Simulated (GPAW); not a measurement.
Entries from a set of simulations; values are calculated unless marked as measured.

## The basis that the transmission of a carbon nanotube (4, 4); Cl on top of one C, which is raised by 0.35 Å needs

The cell holds 193 atoms: 192 C and 1 Cl. Its edges and angles: a = 13.424 Å, b = 13.424 Å, c = 29.514 Å, α = 90.0°, β = 90.0°, γ = 90.0°. Regions: left lead, 80 atoms (80 C); channel, 33 atoms (32 C and 1 Cl); right lead, 80 atoms (80 C). Vacuum lies along a and b. The structure is stacked along c, and the current runs across the ab planes.

* method: GPAW LCAO, PAW setups; Landauer transmission from Green's functions with principal layers (ASE), zero bias (and 1 further level or step)
* program: GPAW 26.7.0
* settings of one run: szp(dzp) basis, PBE, grid spacing 0.2 Å, smearing width 0.1 eV, energies (-2, 2, 0.05) eV, broadening 0.0001 eV, 1×1×3 SCF mesh, 15 k-points along the leads, period 7.37854 Å, temperature 200 K, bias (0.1, 0.2, 0.5, 1, 1.5, 2) V, collinear spin, repeats 2, starting moments on C, summing to 1.5 μB
* cost: 4 runs, 4.1 h in all on 1 thread of Arm Neoverse V1, shared host (the runs of this entry)
* notes: The geometry was built from estimated bond lengths and not relaxed, so the numbers describe this model structure. The currents use the zero-bias T(E) throughout, which holds only while the bias is small against the distance to the nearest feature. One magnetic start was tried; another order may lie lower.
* conductance: 1.37 G₀
* transmission at the Fermi level, mean of the spins: 1.37
* thermopower: -4.59 μV/K

In the szp basis the junction conducts 1.37 G₀ at 200 K, with T = 1.37 as the mean of the two spins at the Fermi level; the sz basis reaches that conductance within 10 %. Measured against the first run (szp), the nearest curve is that of szp-RPBE (r.m.s. 0.32) and the farthest that of sz (2.1).

[Hosts, paths, dates, database ids (printed as entryN), source tags and the programs' standing remarks are cut or masked in the printed files.]
